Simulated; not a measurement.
# One crystal, many levels of theory: ZrSeS (1T monolayer (Janus))

Aim: the gap of ZrSeS (1T monolayer (Janus)) at several levels of theory on one structure, with the time that each takes.

Method: density functionals, hybrids and G0W0, plane waves, PAW.

## Step 1: The structure

The cell holds 3 atoms: 1 Zr, 1 S and 1 Se. Cell: a = 3.748 Å, b = 3.748 Å, c = 29.200 Å, α = 90.0°, β = 90.0°, γ = 120.0°. Vacuum lies along c.

Structure file:

```cif
data_structure
_symmetry_space_group_name_H-M 'P 1'
_symmetry_Int_Tables_number 1
_cell_length_a 3.7478
_cell_length_b 3.7478
_cell_length_c 29.2000
_cell_angle_alpha 90.000
_cell_angle_beta 90.000
_cell_angle_gamma 120.000
_cell_volume 355.19
loop_
_atom_site_label
_atom_site_type_symbol
_atom_site_fract_x
_atom_site_fract_y
_atom_site_fract_z
_atom_site_occupancy
Zr1 Zr 0.00000 0.00000 0.50427 1
S2 S 0.33333 0.66667 0.55168 1
Se3 Se 0.66667 0.33333 0.44832 1
```

The structure was relaxed with PBE. The runs that relaxed it are not among those shown. The Coulomb interaction is cut off across the vacuum.

## Step 2: PBE on the 6×6×1 mesh

Levels along a band path, at the cheap level, show where the edges lie and whether the meshes to come will hold them.

This step: DFT, PBE, plane waves, PAW; PAW set soft_1.

input.yaml

```yaml
crystal:
  lattice:
    - [3.7477856942, 0.0, 0.0]
    - [-1.8738928471, 3.2456776191, 0.0]
    - [0.0, 0.0, 29.2]
  atoms:
    - { symbol: Zr, position: [0.0, 0.0, 0.504270718] }
    - { symbol: S, position: [0.3333333333, 0.6666666667, 0.551681759] }
    - { symbol: Se, position: [0.6666666667, 0.3333333333, 0.448318241] }
  periodic: [true, true, false]
kpoints:
  mp_grid: { grid: [6, 6, 1] }
  band_path:
    path:
      - [0, 0, 0]
      - [0.5, 0, 0]
      - [0.3333333333333, 0.3333333333333, 0]
      - [0, 0, 0]
    npoints: 10
hamiltonian:
  xc: pbe
  pseudopotentials: { kind: paw, paw: { folder: soft_1 } }
scf:
  occupations: { method: fermi_dirac, width: 0.02 }
  n_extra_bands: 5
output:
  eigenvalues: true
  write_density: true
  write_potential: true
  elf: true
  volumetric_format: npy
```

On the command line:

```sh
$ dft run input.yaml --threads 4 --pin off --max-ram 17510MiB --backend cpu --events-out ev --progress --plain --runs-dir out
```

Numbers of over 12 decimals in the logs are rounded to 6 here.

Output:

```text
scf.n_extra_bands = 5 over 17 filled bands (N_el = 34.0): the run solves 22 bands
Engine: dft, aarch64-unknown-linux-gnu
Pseudopotentials: kind: paw
Pseudopotential: Zr, paw, valence charge 12, recommended cutoff 420 eV (normal), soft_1/Zr.paw
Pseudopotential: S, paw, valence charge 6, recommended cutoff 420 eV (normal), soft_1/S.paw
Pseudopotential: Se, paw, valence charge 16, recommended cutoff 420 eV (normal), soft_1/Se.paw
Functional definition: PBE
  parameter kappa = 0.804
  parameter beta = 0.066725
  exchange = pbe_x(kappa = kappa, mu = beta*pi^2/3)
  correlation = pbe_c(beta = beta)
Crystal: 3 atoms, lattice volume = 355.192 Å³
Basis set: ecut = 420 eV, 6973 PW (Γ)
Bands: 22, of which v1, the nominal top of the filled ones, is band 17 counted from 1 (16 counted from 0)
Symmetry: 6 space group operations
Space group: P3m1 (ITA 156), of the structure as read, at distance tolerance 7.1e-5 Å
k-points: 7 of 36 (time reversal used)
Non-local potential: Zr, projectors of the file, l = 0: 3, l = 1: 2, l = 2: 2, l = 3: 1
Non-local potential: S, projectors of the file, l = 0: 2, l = 1: 2, l = 2: 1
Non-local potential: Se, projectors of the file, l = 0: 2, l = 1: 2, l = 2: 3, l = 3: 1
PAW form: soft (Blöchl's): semilocal exchange-correlation on the pseudo side does not see the compensation charge
PAW one-centre angular grid: Zr, 590 points (default); XC on 64 Gauss nodes
PAW one-centre angular grid: S, 110 points (default); XC on 64 Gauss nodes
PAW one-centre angular grid: Se, 590 points (default); XC on 64 Gauss nodes
Initial density: superposition of atomic densities (neutral atoms: chi_scale 0, normalization atom)
Initial wavefunctions: pseudopotential atomic-orbital guess
Functional: x = pbe(κ = 0.804, μ = 0.219515), c = pbe(β = 0.066725)
SCF iter   1: F=—  HF=-10560.059880 eV  |F-HF|=—  |Δ(HF+E_count)|=         —  Δρ=2.04e-2  dr2=2.42e0  ethr=3.10e-3  ⟨swp⟩=14.9  Hψ=1254  notcnv=0
preconditioner: auto → none  [insulator: Δε(μ)=1.456 eV  Ē_g=8.638 eV  σ=0.020 eV  W_gap=1.00  n_scr=16 (ndim 8)  ℏωp=7.9 eV  f_vac=0.759  D(μ)=0.00/eV (n_scr^D=0)  ε∞_Penn≈1.8]
SCF iter   2: F=—  HF=-10559.558216 eV  |F-HF|=—  |Δ(HF+E_count)|=   5.02e-1  Δρ=1.19e-2  dr2=1.05e0  ethr=3.10e-3  ⟨swp⟩=4.3  Hψ=399  notcnv=0  defer=7
SCF iter   3: F=—  HF=-10559.439757 eV  |F-HF|=—  |Δ(HF+E_count)|=   1.18e-1  Δρ=6.58e-3  dr2=3.70e-1  ethr=3.08e-3  ⟨swp⟩=3.9  Hψ=309  notcnv=0  defer=7
SCF iter   4: F=—  HF=-10559.383731 eV  |F-HF|=—  |Δ(HF+E_count)|=   5.60e-2  Δρ=3.26e-3  dr2=3.96e-2  ethr=1.09e-3  ⟨swp⟩=2.7  Hψ=272  notcnv=0  defer=7
SCF iter   5: F=—  HF=-10559.395223 eV  |F-HF|=—  |Δ(HF+E_count)|=   1.15e-2  Δρ=1.96e-3  dr2=1.50e-1  ethr=1.16e-4  ⟨swp⟩=4.6  Hψ=321  notcnv=0  defer=7  recentre
SCF iter   6: F=—  HF=-10559.380217 eV  |F-HF|=—  |Δ(HF+E_count)|=   1.50e-2  Δρ=4.26e-4  dr2=1.71e-3  ethr=1.16e-4  ⟨swp⟩=4.4  Hψ=296  notcnv=0  defer=5
SCF iter   7: F=—  HF=-10559.380084 eV  |F-HF|=—  |Δ(HF+E_count)|=   1.33e-4  Δρ=1.73e-4  dr2=5.81e-5  ethr=5.02e-6  ⟨swp⟩=2.9  Hψ=306  notcnv=0  defer=5
SCF iter   8: F=—  HF=-10559.380081 eV  |F-HF|=—  |Δ(HF+E_count)|=   3.08e-6  Δρ=4.07e-5  dr2=8.98e-6  ethr=1.71e-7  ⟨swp⟩=3.1  Hψ=329  notcnv=0  defer=5
SCF iter   9: F=—  HF=-10559.380080 eV  |F-HF|=—  |Δ(HF+E_count)|=   7.37e-7  Δρ=1.72e-5  dr2=7.29e-7  ethr=2.64e-8  ⟨swp⟩=2.7  Hψ=297  notcnv=0  defer=5
SCF iter  10: F=—  HF=-10559.380080 eV  |F-HF|=—  |Δ(HF+E_count)|=   1.62e-7  Δρ=4.92e-6  dr2=1.23e-7  ethr=2.15e-9  ⟨swp⟩=2.9  Hψ=258  notcnv=0  defer=5
SCF iter  11: F=-10559.380080 eV  HF=-10559.380080 eV  |F-HF|=2.85e-9  |Δ(HF+E_count)|=   1.70e-8  Δρ=9.75e-7  dr2=4.17e-9  ethr=2.94e-10  ⟨swp⟩=12.1  Hψ=558  notcnv=0
SCF 1 converged in 11 iterations: F = -10559.380080 eV  dr2 = 4.17e-9
[...]
NSCF: frozen V_eff on 31 k-points
WARN: The output density's exchange-correlation potential varies sharply where the density is thin. Do not read a vacuum level from v_tot or v_xc, or from such a field of the output density. On a cell that repeats whose density bears no net charge and no dipole along the vacuum's axis use v_es (v_loc + v_h of the components); under efield.dipole_correction with no amplitude use v_es + v_field, which holds any externa [...]
SCF converged after 11 iterations
Free energy (F): -10559.380080 eV
Harris-Foulkes:  -10559.380080 eV  (|F-HF|=2.85e-9)
Internal energy: -10559.380080 eV  (E = F + TS)
E sigma→0 (E₀):  -10559.380080 eV
Fermi energy:    -5.507217 eV
--- Per-component energies (eV) ---
  E_band       = -1004.111914
  E_kinetic    = 531.020760
  E_local      = -53956.686375  (includes V_loc(G=0)·N_el)
  E_nonlocal   = -247.393803
  E_hartree    = 26658.243344
  E_xc         = -329.138315
  E_vxc        = -356.273068  (∫ρ·V_xc dr)
  E_paw        = -5701.804243  (= ΣΔE_a)
  E_vpaw       = -291.262016  (= ΣTr[D̂ρ^β])
  E_aug_tail   = -0.000397  (compensation charges beyond the density's cutoff)
  E_ewald      = 22486.378948
  E_smearing   = -0.000000  (= −TS)
  E_closure    = 0.000000  (closes the sum)
  Σ components = -10559.380080   (vs F -10559.380080, Δ=0.00e0)
--- Band table (eV; the first three rows and the last of 7) ---
  k-point 0: bands = [... 13 lower, -8.7207, -6.9662, -5.8785, -5.8785, -4.6225, -4.6225, -3.8056, -1.1455, ... 1 higher]
  k-point 1: bands = [... 13 lower, -8.6011, -7.3964, -6.5519, -6.4863, -4.6144, -3.8893, -3.4082, -1.9624, ... 1 higher]
  k-point 2: bands = [... 13 lower, -8.5029, -8.4834, -6.9307, -6.8858, -4.9730, -3.2602, -2.9948, -1.3138, ... 1 higher]
  k-point 6: bands = [... 13 lower, -9.1498, -8.0212, -7.8175, -7.7504, -3.9255, -3.3941, -3.1123, -1.3284, ... 1 higher]
```

The job ended after 5.2 s (4 threads of Arm Neoverse V1, shared host; peak memory 0.58 GiB).

This step gave:

| Quantity | Value |
| --- | --- |
| filled bands | 17 |
| gap | 0.7507 eV |
| valence top at | Γ |
| conduction bottom at | M |
| least direct gap | 1.256 eV |
| cell height | 29.20 Å |
| thickness between outer atoms | 3.018 Å |
| ionisation potential (top face) | 5.852 eV |
| electron affinity (top face) | 5.101 eV |

The gap is indirect, with the least direct gap 0.51 eV higher.

## Step 3: PBE+SOC on the 9×9×1 mesh

The many-body steps leave out spin-orbit coupling, so its effect is taken from a two-component run, with twice the bands.

This step: DFT, PBE with spin-orbit coupling, plane waves, PAW; PAW set soft_1.

Changes to input.yaml since step 2:

```diff
@@ -11,3 +11,3 @@
 kpoints:
-  mp_grid: { grid: [6, 6, 1] }
+  mp_grid: { grid: [9, 9, 1] }
   band_path:
@@ -21,6 +21,9 @@
   xc: pbe
-  pseudopotentials: { kind: paw, paw: { folder: soft_1 } }
+  pseudopotentials: { kind: paw_fr, paw: { folder: soft_1 } }
 scf:
   occupations: { method: fermi_dirac, width: 0.02 }
-  n_extra_bands: 5
+  n_extra_bands: 10
+magnetization:
+  noncollinear: true
+  spin_orbit: true
 output:
```

Output:

```text
[...]
non-collinear run that drives no moment, with spin-orbit: no starting moment large enough to seed its density (crystal.atoms[].spin), no starting occupations that ask for one, no magnetisation constraint and no magnetic field, so the semilocal B_xc is pinned to zero
Crystal: 3 atoms, lattice volume = 355.192 Å³
Basis set: ecut = 420 eV, 6973 PW (Γ)
Bands: 44, of which v1, the nominal top of the filled ones, is band 34 counted from 1 (33 counted from 0)
Symmetry: 6 space group operations + 6 with time reversal
[...]
k-points: 12 of 81 (time reversal used)
Projection manifold: j_resolved (fully-relativistic pseudo-atomic orbitals)
[...]
Magnetization: |M| = 0.0000 μB,  M = (+0.0000, +0.0000, +0.0000) μB
Absolute magnetization: 0.0000 μB (∫|m|)
  site 0: m = (+0.0000, +0.0000, +0.0000) μB, |m| = 0.0000 μB  (R = 1.06 Å)
  site 1: m = (+0.0000, +0.0000, +0.0000) μB, |m| = 0.0000 μB  (R = 1.06 Å)
  site 2: m = (+0.0000, +0.0000, +0.0000) μB, |m| = 0.0000 μB  (R = 1.12 Å)
Free energy (F): -10560.419390 eV
[...]
Internal energy: -10560.419390 eV  (E = F + TS)
E sigma→0 (E₀):  -10560.419390 eV
Fermi energy:    -5.453359 eV
[...]
--- Band table (eV; the first three rows and the last of 12) ---
  k-point 0: bands = [... 30 lower, -5.9839, -5.9839, -5.7696, -5.7696, -4.6168, -4.6168, -4.6116, -4.6116, ... 6 higher]
  k-point 1: bands = [... 30 lower, -6.7214, -6.5040, -6.2233, -6.2005, -4.5401, -4.5345, -4.1970, -4.1964, ... 6 higher]
  k-point 2: bands = [... 30 lower, -6.7727, -6.7038, -6.5240, -6.4865, -4.7330, -4.7218, -3.6134, -3.6085, ... 6 higher]
  k-point 11: bands = [... 30 lower, -7.8917, -7.8062, -7.7400, -7.7002, -3.9200, -3.9130, -3.4234, -3.3491, ... 6 higher]
  ° read free of the cell's end (the report's vacuum.weakly_bound_levels)
[key lines of the parts left out:]
SCF converged after 11 iterations
```

The job ended after 42 s (4 threads; peak memory 1.6 GiB; 2.7 min of CPU time).

This step gave:

```yaml
filled_bands: 34
gap: 0.6490 eV
valence_top_at: Γ
conduction_bottom_at: M
least_direct_gap: 1.153 eV
cell_height: 29.20 Å
thickness_between_outer_atoms: 3.018 Å
ionisation_potential_top_face: 5.748 eV
electron_affinity_top_face: 5.099 eV
```

The gap stands −0.10 eV against PBE.

## Step 4: r2SCAN on the 9×9×1 mesh

The meta-GGA depends on the orbitals through the kinetic-energy density, which usually opens the gap somewhat.

This step: DFT, r2SCAN, plane waves, PAW; PAW set soft_1.

input.yaml, the sections that differ from step 3:

```yaml
kpoints:
  mp_grid: { grid: [9, 9, 1] }
  band_path:
    path: [[0.0, 0.0, 0.0], [0.5, 0.0, 0.0], [0.3333333333, 0.3333333333, 0.0]]
    npoints: 1
hamiltonian:
  xc: r2scan
  pseudopotentials: { kind: paw, paw: { folder: soft_1 } }
scf:
  occupations: { method: fixed }
  n_extra_bands: 5
# crystal, output: as in step 3
# magnetization: removed
```

Output:

```text
[...]
Crystal: 3 atoms, lattice volume = 355.192 Å³
Basis set: ecut = 500 eV, 8987 PW (Γ), exchange–correlation on 120×120×864 points (64 copies of the dense FFT grid, shifted against one another)
Bands: 22, of which v1, the nominal top of the filled ones, is band 17 counted from 1 (16 counted from 0)
Symmetry: 6 space group operations
[...]
k-points: 12 of 81 (time reversal used)
[...]
--- Band table (eV; the first three rows and the last of 12) ---
  k-point 0: bands = [... 13 lower, -9.1657, -7.3015, -6.2104, -6.2104, -4.6360, -4.6360, -3.7431, -1.1479, ... 1 higher]
  k-point 1: bands = [... 13 lower, -9.1073, -7.1724, -6.8992, -6.5480, -4.5545, -4.2270, -3.5475, -1.6737, ... 1 higher]
  k-point 2: bands = [... 13 lower, -8.9935, -8.3358, -7.0102, -6.8786, -4.7294, -3.6119, -3.2140, -1.8943, ... 1 higher]
  k-point 11: bands = [... 13 lower, -9.5135, -8.4195, -8.1896, -8.1134, -3.8898, -3.3731, -3.0710, -1.3245, ... 1 higher]
[key lines of the parts left out:]
SCF converged after 11 iterations
Free energy (F): -10584.009967 eV
Fermi energy:    -6.210432 eV
```

Wall time 11 s (4 threads); peak memory 1.2 GiB.

Numbers from this step:

```
gap                             : 1.070 eV
valence top at                  : Γ
conduction bottom at            : M
least direct gap                : 1.574 eV
ionisation potential (top face) : 6.153 eV
electron affinity (top face)    : 5.083 eV
```

The gap stands +0.32 eV against PBE.

## Step 5: HSE06 on the 6×6×1 mesh

HSE06 mixes in a quarter of exact exchange at short range. Exchange couples all pairs of k points, which makes a full band path dear, so levels are read on the mesh and at chosen points.

This step: DFT, HSE06, plane waves, PAW; PAW set soft_1.

Changes to input.yaml since step 4:

```diff
@@ -11,3 +11,3 @@
 kpoints:
-  mp_grid: { grid: [9, 9, 1] }
+  mp_grid: { grid: [6, 6, 1] }
   band_path:
@@ -16,3 +16,3 @@
 hamiltonian:
-  xc: r2scan
+  xc: hse06
   pseudopotentials: { kind: paw, paw: { folder: soft_1 } }
@@ -21,2 +21,3 @@
   n_extra_bands: 5
+  convergence: { dr2_threshold: 1.0e-10 }
 output:
```

Output:

```text
[...]
davidson cushion auto → on  (no smearing: the cushion is to keep the highest requested band from converging to the state above it; pin scf.eigensolver.cushion to override)
Crystal: 3 atoms, lattice volume = 355.192 Å³
Basis set: ecut = 420 eV, 6973 PW (Γ)
Bands: 22, of which v1, the nominal top of the filled ones, is band 17 counted from 1 (16 counted from 0)
Symmetry: 6 space group operations
[...]
k-points: 7 of 36 (time reversal used)
[...]
k-point 0: bands = [... 13 lower, -9.6470, -7.6317, -6.4461, -6.4461, -4.3845, -4.3845, -3.4655, -0.8126, ... 1 higher]
  k-point 1: bands = [... 13 lower, -9.5240, -8.0764, -7.1944, -7.0682, -4.3987, -3.6041, -3.0532, -1.6888, ... 1 higher]
  k-point 2: bands = [... 13 lower, -9.4221, -9.3275, -7.6269, -7.5614, -4.7993, -2.8611, -2.5801, -0.9742, ... 1 higher]
  k-point 6: bands = [... 13 lower, -10.0703, -8.8597, -8.6020, -8.5822, -3.5899, -3.0406, -2.7071, -1.0044, ... 1 higher]
  the weakly bound empty levels are not read free of the cell's end (exact_exchange)
[key lines of the parts left out:]
Free energy (F): -10564.008618 eV
Fermi energy:    -6.446071 eV
```

The job ended after 87 s (4 threads; peak memory 5 GiB; 5.4 min of CPU time).

This step gave:

* gap: 1.468 eV
* valence top at: Γ
* conduction bottom at: M
* least direct gap: 2.062 eV
* ionisation potential (top face): 6.392 eV
* electron affinity (top face): 4.924 eV

The gap stands +0.72 eV against PBE.

## Step 6: PBE0 on the 6×6×1 mesh

PBE0 keeps its quarter of exact exchange at all distances, which suits crystals with ε∞ near 4 best.

This step: DFT, PBE0, plane waves, PAW; PAW set soft_1.

Changes to input.yaml since step 5:

```diff
@@ -16,3 +16,3 @@
 hamiltonian:
-  xc: hse06
+  xc: pbe0
   pseudopotentials: { kind: paw, paw: { folder: soft_1 } }
@@ -21,8 +21,3 @@
   n_extra_bands: 5
-  convergence: { dr2_threshold: 1.0e-10 }
 output:
   eigenvalues: true
-  write_density: true
-  write_potential: true
-  elf: true
-  volumetric_format: npy
```

Output:

```text
[...]
Crystal: 3 atoms, lattice volume = 355.192 Å³
Basis set: ecut = 420 eV, 6973 PW (Γ)
Bands: 22, of which v1, the nominal top of the filled ones, is band 17 counted from 1 (16 counted from 0)
Symmetry: 6 space group operations
[...]
k-points: 7 of 36 (time reversal used)
[...]
k-point 0: bands = [... 13 lower, -10.0544, -8.0081, -6.7728, -6.7728, -4.0523, -4.0523, -3.1089, -0.5252, ... 1 higher]
  k-point 1: bands = [... 13 lower, -9.9279, -8.4495, -7.5589, -7.4134, -4.0592, -3.2485, -2.6876, -1.3434, ... 1 higher]
  k-point 2: bands = [... 13 lower, -9.8253, -9.7315, -7.9985, -7.9216, -4.4619, -2.4940, -2.2111, -0.6170, ... 1 higher]
  k-point 6: bands = [... 13 lower, -10.4850, -9.2541, -8.9916, -8.9745, -3.2330, -2.6709, -2.3339, -0.6408, ... 1 higher]
  the weakly bound empty levels are not read free of the cell's end (exact_exchange)
[key lines of the parts left out:]
Free energy (F): -10563.848765 eV
Fermi energy:    -6.772795 eV
```

Wall time 87 s (4 threads); peak memory 5.1 GiB.

This step gave:

```
gap                             : 2.130 eV
valence top at                  : Γ
conduction bottom at            : M
least direct gap                : 2.720 eV
ionisation potential (top face) : 6.718 eV
electron affinity (top face)    : 4.588 eV
```

The gap stands +1.38 eV against PBE.

(Continued in part 2 of 2.)

[Paths, hosts, dates, memory and timing lines, banners, echoed tables and standing remarks are left out of the program output.]

[Logs are printed without paths, hosts, clocks, repeated set-up lines and the standing remarks that a program may print on its own settings, such as how far it seeks lower states.]

[Runs of the session that timed out or met a known fault of the program may be left out.]

[Cells called generated may have been cut or substituted from an entry of the Crystallography Open Database or the Materials Project.]

[Hosts, paths, dates, database ids (printed as entryN), source tags and the programs' standing remarks are cut or masked in the printed files.]
